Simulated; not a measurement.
## Electron–phonon scattering in LuAs (Fm-3m)

The plan: relax LuAs (Fm-3m), check its phonons, and, if the lattice is stable, compute its Eliashberg function and ρ(T).

Program: an electronic-structure code. Level of theory: DFT PBEsol, scalar-relativistic, plane waves, PAW. Results are calculated unless marked as measured.

Report form: the programs' logs are mostly left out.

### Step 1. The starting structure

Symmetry: Fm-3m, No. 225, cubic system. Conventional cell: a = 5.676 Å, b = 5.676 Å, c = 5.676 Å, α = 90.00°, β = 90.00°, γ = 90.00°. Nearest to Lu lie 6 As at 2.84 Å. Nearest to As lie 6 Lu at 2.84 Å. Farther neighbours are not listed.

### Step 2. Relaxation

Lattice constant and positions set the bands and the force constants, so the cell is relaxed first.

The input, input.yaml:

```yaml
crystal:
  lattice:
    - [0.0, 2.838190747, 2.838190747]
    - [2.838190747, 0.0, 2.838190747]
    - [2.838190747, 2.838190747, 0.0]
  atoms:
    - { symbol: Lu, position: [0.5, 0.5, 0.5] }
    - { symbol: As, position: [0.0, 0.0, 0.0] }
kpoints:
  mp_grid: { grid: [10, 10, 10] }
hamiltonian:
  xc: pbesol
scf:
  occupations: { method: gaussian, width: 0.1 }
output:
  forces: true
  stress: true
  eigenvalues: true
  write_density: true
  write_potential: true
  elf: true
  volumetric_format: npy
relax:
  adjacent_minimum: "off"
  f_tol: 0.005
  max_steps: 80
  cell: { stress_tol: 0.05 }
```

The run is started by

```
> dft run input.yaml --threads 4 --pin off --max-ram 10240MiB --backend cpu --events-out ev --progress --plain --runs-dir out
```

Run time: 6.2 s. Hardware: 4 threads of Arm Neoverse V1, shared host; peak memory 0.34 GiB.

Relaxation path:

| step | energy less that of the first step (eV) | largest force component (eV/Å) | pressure (GPa) | volume (Å³) |
| --- | --- | --- | --- | --- |
| 1 | 0.0000 | 0.0000 | -2.82 | 45.73 |
| 2 | 0.0034 | 0.0000 | 3.64 | 42.42 |
| 3 | -0.0148 | 0.0000 | -0.18 | 44.22 |
| 4 | -0.0149 | 0.0000 | 0.00 | 44.13 |
| 5* | -0.0145 | 0.0000 | -0.01 | 44.13 |

Relaxation steps marked * repeat the geometry before them on a plane-wave basis chosen anew for their cell, so energy and pressure can jump there. Relaxation step 2 was tried and not accepted.

Forces are held to the 48 operations that the run works with; a distortion that breaks them can't arise in this run.

| conventional cell, symmetrised | before | after | change |
| --- | --- | --- | --- |
| a (Å) | 5.676 | 5.610 | -1.2 % |
| b (Å) | 5.676 | 5.610 | -1.2 % |
| c (Å) | 5.676 | 5.610 | -1.2 % |
| volume (Å³/atom) | 22.86 | 22.07 | -3.5 % |

The relaxed structure:

```
Lu As
1.0
     0.00000    2.80480    2.80480
     2.80480    0.00000    2.80480
     2.80480    2.80480    0.00000
Lu As
1 1
Direct
  0.50000 0.50000 0.50000
  0.00000 0.00000 0.00000
```

Numbers from this step:

| Property | Result |
| --- | --- |
| pressure | -0.009342 GPa |
| volume per atom | 22.07 Å³ |
| metallic on mesh | yes |
| gap on the k-mesh | 0 eV |

ELF in the ac plane of the conventional cell at fractional y = 0.000, with atoms of Lu and As within 0.2 Å of it. It is the smooth field of the valence electrons, not physical close to the nuclei.

Values, 16 rows by 16 columns, each cell a mean:
```
0.21 0.41 0.65 0.62 0.28 0.35 0.75 0.85 0.85 0.84 0.56 0.22 0.47 0.68 0.54 0.27
0.51 0.61 0.69 0.60 0.25 0.19 0.51 0.75 0.79 0.66 0.31 0.15 0.45 0.68 0.65 0.54
0.68 0.68 0.66 0.50 0.21 0.10 0.19 0.35 0.40 0.26 0.11 0.13 0.37 0.61 0.68 0.68
0.48 0.47 0.41 0.30 0.21 0.21 0.25 0.28 0.29 0.26 0.23 0.21 0.26 0.37 0.45 0.47
0.24 0.19 0.13 0.15 0.30 0.50 0.60 0.62 0.63 0.62 0.57 0.41 0.21 0.13 0.15 0.22
0.61 0.45 0.19 0.13 0.41 0.66 0.69 0.65 0.64 0.67 0.68 0.57 0.23 0.11 0.31 0.56
0.85 0.77 0.45 0.19 0.47 0.68 0.61 0.41 0.35 0.51 0.67 0.62 0.26 0.26 0.66 0.84
0.83 0.85 0.61 0.24 0.48 0.68 0.51 0.21 0.21 0.35 0.64 0.63 0.29 0.40 0.79 0.85
0.85 0.84 0.56 0.22 0.47 0.68 0.54 0.27 0.21 0.41 0.65 0.62 0.28 0.35 0.75 0.85
0.79 0.66 0.31 0.15 0.45 0.68 0.65 0.54 0.51 0.61 0.69 0.60 0.25 0.19 0.51 0.75
0.40 0.26 0.11 0.13 0.37 0.61 0.68 0.68 0.68 0.68 0.66 0.50 0.21 0.10 0.19 0.35
0.29 0.26 0.23 0.21 0.26 0.37 0.45 0.47 0.48 0.47 0.41 0.30 0.21 0.21 0.25 0.28
0.63 0.62 0.57 0.41 0.21 0.13 0.15 0.22 0.24 0.19 0.13 0.15 0.30 0.50 0.60 0.62
0.64 0.67 0.68 0.57 0.23 0.11 0.31 0.56 0.61 0.45 0.19 0.13 0.41 0.66 0.69 0.65
0.35 0.51 0.67 0.62 0.26 0.26 0.66 0.84 0.85 0.77 0.45 0.19 0.47 0.68 0.61 0.41
0.21 0.35 0.64 0.63 0.29 0.40 0.79 0.85 0.83 0.85 0.61 0.24 0.48 0.68 0.51 0.21
```
Columns run along a (5.6 Å), rows up along c (5.6 Å), edges of the conventional cell, whose origin can differ from the input's. Atoms in or near the plane, at fractional coordinates: Lu at (0.50, 0.00), Lu at (0.00, 0.50), As at (0.00, 0.00), As at (0.50, 0.50).

Electrostatic potential energy in the ac plane of the conventional cell at fractional y = 0.000, with atoms of Lu and As within 0.2 Å of it. With pseudopotentials it is smooth inside the atoms' cores, unlike the true potential.

Values in eV, 16 rows by 16 columns, each cell a mean:
```
 25  11  -1  10  10  -3 -36 -64 -67 -52 -17   6  11   4   1  22
  3  -2   5  13  12   5 -14 -36 -41 -25  -2  10  13  10   0   1
  3   7  13  15  15  11   5  -3  -5   1   9  13  15  14  10   4
 11  12  15  16  16  15  12  10  10  11  14  15  16  15  13  11
  5   8  12  15  16  15  13  10   9  11  14  16  15  13  10   6
-21 -10   4  12  15  13   5  -1  -2   1  10  14  14   9  -2 -17
-57 -39 -10   8  12   7  -2  11  15   3   1  11  11   1 -25 -52
-69 -57 -21   5  11   3   3  25  26  15  -2   9  10  -5 -41 -67
-67 -52 -17   6  11   4   1  22  25  11  -1  10  10  -3 -36 -64
-41 -25  -2  10  13  10   0   1   3  -2   5  13  12   5 -14 -36
 -5   1   9  13  15  14  10   4   3   7  13  15  15  11   5  -3
 10  11  14  15  16  15  13  11  11  12  15  16  16  15  12  10
  9  11  14  16  15  13  10   6   5   8  12  15  16  15  13  10
 -2   1  10  14  14   9  -2 -17 -21 -10   4  12  15  13   5  -1
 15   3   1  11  11   1 -25 -52 -57 -39 -10   8  12   7  -2  11
 26  15  -2   9  10  -5 -41 -67 -69 -57 -21   5  11   3   3  25
```
Columns run along a (5.6 Å; values clipped at the 3rd and 97th percentile), rows up along c (5.6 Å), edges of the conventional cell, whose origin can differ from the input's. Atoms in or near the plane, at fractional coordinates: Lu at (0.50, 0.00), Lu at (0.00, 0.50), As at (0.00, 0.00), As at (0.50, 0.50).

Valence density in the ac plane of the conventional cell at fractional y = 0.000, with atoms of Lu and As within 0.2 Å of it. It is the smooth field of the valence electrons, not physical close to the nuclei.

Ten steps, logarithmic in the rise over the least value, from '_' (0 e/Å³) to '@' (38 e/Å³), each cell a mean:
```
%%**::..__::++%%@@##--..__..==##
==--..____..--++**==..____..::==
....________..::::..________....
________________________________
..____________....____________..
==::..______..::::::..______..--
##**::____..--****==::____..==##
@@##==..__..==%%@@**::..__::**@@
@@##--..__..==##%%**::..__::++%%
**==..____..::====--..____..--++
::..________........________..::
________________________________
..____________....____________..
::::..______..--==::..______..::
**==::____..==####**::____..--**
@@**::..__::**@@@@##==..__..==%%
```
Columns run along a (5.6 Å), rows up along c (5.6 Å), edges of the conventional cell, whose origin can differ from the input's. Atoms in or near the plane, at fractional coordinates: Lu at (0.50, 0.00), Lu at (0.00, 0.50), As at (0.00, 0.00), As at (0.50, 0.50).

The largest force is now zero by symmetry and the largest stress component 0.0093 GPa, small enough for phonons.

### Step 3. Phonons: q 2×2×2, k 6×6×6

Couplings are defined for a stable lattice alone, so phonons come first.

The input, input.yaml:

```yaml
crystal:
  lattice:
    - [0.0, 2.8047991488, 2.8047991488]
    - [2.8047991488, 0.0, 2.8047991488]
    - [2.8047991488, 2.8047991488, 0.0]
  atoms:
    - { symbol: Lu, position: [0.5, 0.5, 0.5] }
    - { symbol: As, position: [0.0, 0.0, 0.0] }
kpoints:
  mp_grid: { grid: [6, 6, 6] }
hamiltonian:
  xc: pbesol
scf:
  occupations: { method: methfessel_paxton, width: 0.2 }
output:
  eigenvalues: true
phonons:
  method: dfpt
  qmesh: [2, 2, 2]
  temperatures: { t_max: 1000, t_step: 50 }
  qpath:
    path:
      - [[0.0, 0.0, 0.0], [0.5, 0.0, 0.5], [0.625, 0.25, 0.625]]
      - [[0.375, 0.375, 0.75], [0.0, 0.0, 0.0], [0.5, 0.5, 0.5], [0.5, 0.25, 0.75], [0.5, 0.0, 0.5]]
    npoints: 10
```

The job ended after 15 s (4 threads; peak memory 0.49 GiB; 56 s of CPU time).

Numbers from this step:

```
zero point energy                                                              : 0.05020 eV/cell
share of imaginary modes in the plain interpolation between solved wavevectors : 0
highest frequency, solved or plainly interpolated                              : 200.5 cm⁻¹
Debye temperature (second moment)                                              : 264 K
```

Solved on the 2×2×2 mesh alone; all other wavevectors are interpolated. The phonon branches at the labelled points (cm⁻¹):

| point | branch 1 | branch 2 | branch 3 | branch 4 | branch 5 | branch 6 |
| --- | --- | --- | --- | --- | --- | --- |
| Γ | 0 | 0 | 0 | 175 | 175 | 175 |
| halfway | 66 | 66 | 111 | 173 | 174 | 174 |
| X | 72 | 72 | 88 | 160 | 160 | 197 |
| halfway | 75 | 82 | 89 | 160 | 164 | 196 |
| U | 81 | 92 | 104 | 161 | 173 | 194 |
| jump to K | 81 | 92 | 104 | 161 | 173 | 194 |
| halfway | 76 | 83 | 119 | 164 | 182 | 183 |
| Γ | 0 | 0 | 0 | 175 | 175 | 175 |
| halfway | 72 | 72 | 107 | 171 | 171 | 187 |
| L | 97 | 97 | 149 | 169 | 169 | 200 |
| halfway | 90 | 94 | 126 | 164 | 180 | 192 |
| W | 89 | 89 | 100 | 157 | 186 | 186 |
| halfway | 80 | 86 | 90 | 159 | 169 | 195 |
| X | 72 | 72 | 88 | 160 | 160 | 197 |

Lowest modes at the softest wavevector of the mesh. Modes at q = (0.500, 0.000, 0.500), with each element's share of the kinetic energy:

| mode | frequency (cm⁻¹) | Lu % | As % |
| --- | --- | --- | --- |
| 1 | 72.3 | 83 | 17 |
| 2 | 72.3 | 83 | 17 |
| 3 | 87.9 | 83 | 17 |
| 4 | 159.7 | 17 | 83 |
| 5 | 159.7 | 17 | 83 |
| 6 | 196.7 | 17 | 83 |

Displacements in mode 1 (72.3 cm⁻¹), the largest set to 1, in the home cell:
```
Lu1 -0.25  0.00 -1.00
As2  0.18  0.00  0.69
```

Displacements in mode 6 (196.7 cm⁻¹), the largest set to 1, in the home cell:
```
Lu1  0.00 -0.30  0.00
As2  0.00  1.00  0.00
```

Among the solved wavevectors the lowest mode, translations apart, is 72.3 cm⁻¹, so these are real on this k mesh.

### Step 4. Resistivity: q 2×2×2, k 6×6×6, scattering 8×8×8

The cheapest meshes give a first estimate and the cost of a run.

Edit input.yaml of step 3 so:

```diff
@@ -25 +25,6 @@
     npoints: 10
+  electrical_resistivity:
+    mesh: [8, 8, 8]
+    temperatures: [20.0, 50.0, 77.0, 100.0, 150.0, 200.0, 300.0, 400.0, 600.0, 800.0]
+  superconductivity: { mesh: [8, 8, 8], eliashberg_equations: false }
+  electron_occupations: "off"
```

Elapsed: 26 s, on 4 threads; peak memory 0.54 GiB.

Numbers from this step:

```yaml
resistivity_at_300_k: 23.05 μΩ cm
coupling_constant_lambda: 0.1206
density_of_states_at_the_fermi_level: 0.1161 states/eV a spin and cell
log_mean_phonon_energy_omega_log: 18.52 meV
transport_coupling_constant_lambda_tr: 0.1266, 0.1266, 0.1266 (xx, yy, zz)
drude_plasma_energy: 2.495, 2.495, 2.495 eV (xx, yy, zz)
resistivity_times_mean_free_path: 56.64, 56.64, 56.64 × 10⁻¹⁶ Ω m² (xx, yy, zz)
second_moment_phonon_energy_omega: 19.64 meV
coupling_lambda_by_branch: 0.00466, 0.00481, 0.0129, 0.0464, 0.032, 0.0199 (branches by rank of frequency)
```

Some points of the scattering mesh along the symmetry lines, up to three branches each (those of largest λ), at most 39 rows; the frequencies are those of the scattering step, which can differ from the solved and plainly interpolated ones; single rows converge slowly. Mode couplings:

| q1 | q2 | q3 | branch | ħω (meV) | λ_q | half width (meV) |
| --- | --- | --- | --- | --- | --- | --- |
| 0.25 | 0 | 0.25 | 4 | 21.5 | 0.0849 | 0.0143 |
| 0.25 | 0 | 0.25 | 5 | 21.56 | 0.0608 | 0.0103 |
| 0.25 | 0 | 0.25 | 6 | 21.56 | 0.0608 | 0.0103 |
| 0.5 | 0 | 0.5 | 3 | 10.9 | 0.0257 | 0.00111 |
| 0.5 | 0 | 0.5 | 4 | 19.8 | 0.254 | 0.0363 |
| 0.5 | 0 | 0.5 | 5 | 19.8 | 0.254 | 0.0363 |
| 0.375 | 0.375 | 0.75 | 1 | 9.99 | 0.0105 | 3.82e-4 |
| 0.375 | 0.375 | 0.75 | 4 | 19.98 | 0.124 | 0.018 |
| 0.375 | 0.375 | 0.75 | 5 | 21.43 | 0.0164 | 0.00274 |
| 0.125 | 0.125 | 0.25 | 3 | 11.27 | 0.093 | 0.00431 |
| 0.125 | 0.125 | 0.25 | 4 | 20.88 | 0.0434 | 0.0069 |
| 0.125 | 0.125 | 0.25 | 6 | 22.29 | 0.191 | 0.0347 |
| 0.25 | 0.25 | 0.25 | 1 | 8.96 | 0.00965 | 2.82e-4 |
| 0.25 | 0.25 | 0.25 | 3 | 13.3 | 0.0405 | 0.00261 |
| 0.25 | 0.25 | 0.25 | 6 | 23.21 | 0.0776 | 0.0153 |
| 0.5 | 0.5 | 0.5 | 3 | 18.48 | 8.50e-7 | 1.06e-7 |
| 0.5 | 0.5 | 0.5 | 4 | 20.97 | 5.13e-7 | 8.23e-8 |
| 0.5 | 0.5 | 0.5 | 5 | 20.97 | 5.13e-7 | 8.23e-8 |
| 0.5 | 0.25 | 0.75 | 1 | 11.06 | 0.00606 | 2.70e-4 |
| 0.5 | 0.25 | 0.75 | 2 | 11.06 | 0.00606 | 2.70e-4 |
| 0.5 | 0.25 | 0.75 | 4 | 19.45 | 0.00963 | 0.00133 |
| 0.5 | 0 | 0.5 | 3 | 10.9 | 0.0257 | 0.00111 |
| 0.5 | 0 | 0.5 | 4 | 19.8 | 0.254 | 0.0363 |
| 0.5 | 0 | 0.5 | 5 | 19.8 | 0.254 | 0.0363 |

By its own test the run is not converged in the mesh. λ = 0.121 and 23.1 μΩ cm at 300 K. The run's own test puts 62 % between its two finest meshes on the component of the resistivity at 300 K that moves most, so it is not converged.

### Step 5. Resistivity: q 2×2×2, k 8×8×8, scattering 12×12×12

The next rung changes the k mesh of the density and its response; the scattering mesh, which samples the Fermi surface; the phonon self-energy between the q points, now taken in.

Edit input.yaml of step 4 so:

```diff
@@ -9,3 +9,3 @@
 kpoints:
-  mp_grid: { grid: [6, 6, 6] }
+  mp_grid: { grid: [8, 8, 8] }
 hamiltonian:
@@ -26,5 +26,4 @@
   electrical_resistivity:
-    mesh: [8, 8, 8]
+    mesh: [12, 12, 12]
     temperatures: [20.0, 50.0, 77.0, 100.0, 150.0, 200.0, 300.0, 400.0, 600.0, 800.0]
-  superconductivity: { mesh: [8, 8, 8], eliashberg_equations: false }
-  electron_occupations: "off"
+  superconductivity: { mesh: [12, 12, 12] }
```

Run time: 67 s. Hardware: 4 threads; peak memory 1.5 GiB.

Numbers from this step:

- zero point energy: 0.05097 eV/cell
- Debye temperature (second moment): 269 K
- resistivity at 300 K: 17.76 μΩ cm
- coupling constant λ: 0.1055
- density of states at the Fermi level: 0.1072 states/eV a spin and cell
- log mean phonon energy ħω_log: 17.86 meV
- transport coupling constant λ_tr: 0.1126, 0.1126, 0.1126 (xx, yy, zz)
- Drude plasma energy: 2.676, 2.676, 2.676 eV (xx, yy, zz)
- resistivity times mean free path: 53.32, 53.32, 53.32 × 10⁻¹⁶ Ω m² (xx, yy, zz)
- second-moment phonon energy ħω₂: 20.25 meV
- coupling λ by branch: 0.00634, 0.00652, 0.012, 0.0406, 0.0219, 0.0182 (branches by rank of frequency)

By its own test the run is not converged in the mesh. λ = 0.105 and 17.8 μΩ cm at 300 K, against 0.121 and 23.1 in the run with q 2×2×2, k 6×6×6, scattering 8×8×8 (-12.5 % and -23.0 %). The run's own test puts 61 % between its two finest meshes on the component of the resistivity at 300 K that moves most, more than that change. By the run's own test λ moves by 19 % between its two finest scattering meshes.

### Step 6. Deformation potentials: mass of As set to 82.414 u, norm-conserving files, Fermi–Dirac smearing of 0.1 eV

The exported deformation potentials allow the same Gaussian double-delta sums that other programs print.

This step: DFT PBEsol, scalar-relativistic, plane waves, norm-conserving pseudopotentials.

input.yaml, the sections that differ from step 5:

```yaml
kpoints:
  mp_grid: { grid: [12, 12, 12] }
hamiltonian:
  xc: pbesol
  pseudopotentials: { kind: nc }
scf:
  occupations: { method: fermi_dirac, width: 0.1 }
  n_extra_bands: 14
phonons:
  method: dfpt
  qmesh: [2, 2, 2]
  temperatures: { t_max: 1000, t_step: 50 }
  qpath:
    path:
      - [[0.0, 0.0, 0.0], [0.5, 0.0, 0.5], [0.625, 0.25, 0.625]]
      - [[0.375, 0.375, 0.75], [0.0, 0.0, 0.0], [0.5, 0.5, 0.5], [0.5, 0.25, 0.75], [0.5, 0.0, 0.5]]
    npoints: 10
  electron_phonon_deformation_potentials: { window_half_width: 2.5 }
  masses: [{ species: As, mass: 82.414 }]
# crystal, output: as in step 5
```

Run time: 3.6 min. Hardware: 4 threads; peak memory 6.1 GiB.

The run was cut off at its time limit.

The program's message: “Warning: RAYON_NUM_THREADS=4 ignor”

The run did not finish in the time allowed, so it gives no couplings or resistivity.

### Step 7. Resistivity: q 3×3×3, k 9×9×9, scattering 12×12×12

The next rung changes the q mesh, which sets the reach of the force constants and couplings; the k mesh of the density and its response.

This step: DFT PBEsol, scalar-relativistic, plane waves, PAW.

input.yaml, the sections that differ from step 6:

```yaml
kpoints:
  mp_grid: { grid: [9, 9, 9] }
hamiltonian:
  xc: pbesol
scf:
  occupations: { method: methfessel_paxton, width: 0.2 }
phonons:
  method: dfpt
  qmesh: [3, 3, 3]
  temperatures: { t_max: 1000, t_step: 50 }
  qpath:
    path:
      - [[0.0, 0.0, 0.0], [0.5, 0.0, 0.5], [0.625, 0.25, 0.625]]
      - [[0.375, 0.375, 0.75], [0.0, 0.0, 0.0], [0.5, 0.5, 0.5], [0.5, 0.25, 0.75], [0.5, 0.0, 0.5]]
    npoints: 10
  electrical_resistivity:
    mesh: [12, 12, 12]
    temperatures: [20.0, 50.0, 77.0, 100.0, 150.0, 200.0, 300.0, 400.0, 600.0, 800.0]
  superconductivity: { mesh: [12, 12, 12] }
# crystal, output: as in step 6
```

The job ended after 3.9 min (4 threads; peak memory 3.4 GiB).

This step gave:

```
zero point energy                                 : 0.05139 eV/cell
highest frequency, solved or plainly interpolated : 209.8 cm⁻¹
Debye temperature (second moment)                 : 273 K
resistivity at 300 K                              : 17.69 μΩ cm
coupling constant λ                               : 0.1047
density of states at the Fermi level              : 0.1071 states/eV a spin and cell
log mean phonon energy ħω_log                     : 18.35 meV
transport coupling constant λ_tr                  : 0.1122, 0.1122, 0.1122 (xx, yy, zz)
Drude plasma energy                               : 2.674, 2.674, 2.674 eV (xx, yy, zz)
resistivity times mean free path                  : 53.4, 53.4, 53.4 × 10⁻¹⁶ Ω m² (xx, yy, zz)
second-moment phonon energy ħω₂                   : 20.58 meV
coupling λ by branch                              : 0.00568, 0.00618, 0.0114, 0.0387, 0.0227, 0.0201 (branches by rank of frequency)
```

The Eliashberg function α²F has structure finer than the step of the table below, so its rows give means over 1 meV, whole bins alone (the curve runs from 0.1 to 25.6 meV). Peaks (meV: height): α²F 22.2: 0.855; α²F tr 22.2: 0.833.

Table of Eliashberg function α²F by phonon energy; means over each step:

| phonon energy (meV) | α²F | α²F tr |
| --- | --- | --- |
| 1 | 0 | 0 |
| 2 | 1.3e-4 | 4.9e-5 |
| 3 | 8.5e-4 | 3.9e-4 |
| 4 | 0.00169 | 0.00107 |
| 5 | 0.00299 | 0.00257 |
| 6 | 0.00412 | 0.00403 |
| 7 | 0.00539 | 0.00611 |
| 8 | 0.00729 | 0.00963 |
| 9 | 0.0138 | 0.0193 |
| 10 | 0.0202 | 0.0254 |
| 11 | 0.0163 | 0.0205 |
| 12 | 0.00938 | 0.0116 |
| 13 | 0.00885 | 0.00959 |
| 14 | 0.0124 | 0.0124 |
| 15 | 0.00623 | 0.00660 |
| 16 | 0.00132 | 0.00167 |
| 17 | 2.2e-5 | 2.7e-5 |
| 18 | 0 | 0 |
| 19 | 0 | 0 |
| 20 | 0 | 0 |
| 21 | 0.00305 | 0.00238 |
| 22 | 0.457 | 0.435 |
| 23 | 0.268 | 0.290 |
| 24 | 0.141 | 0.163 |
| 25 | 0.0566 | 0.0864 |

By its own test the run is not converged in the mesh. λ = 0.105 and 17.7 μΩ cm at 300 K, against 0.105 and 17.8 in the run with q 2×2×2, k 8×8×8, scattering 12×12×12 (-0.8 % and -0.4 %). By the run's own test λ moves by 20 % between its two finest scattering meshes.

(Continued in part 2 of 2.)

[Logs are printed without paths, hosts, clocks, repeated set-up lines and the standing remarks that a program may print on its own settings, such as how far it seeks lower states.]

[Hosts, paths, dates, database ids (printed as entryN), source tags and the programs' standing remarks are cut or masked in the printed files.]
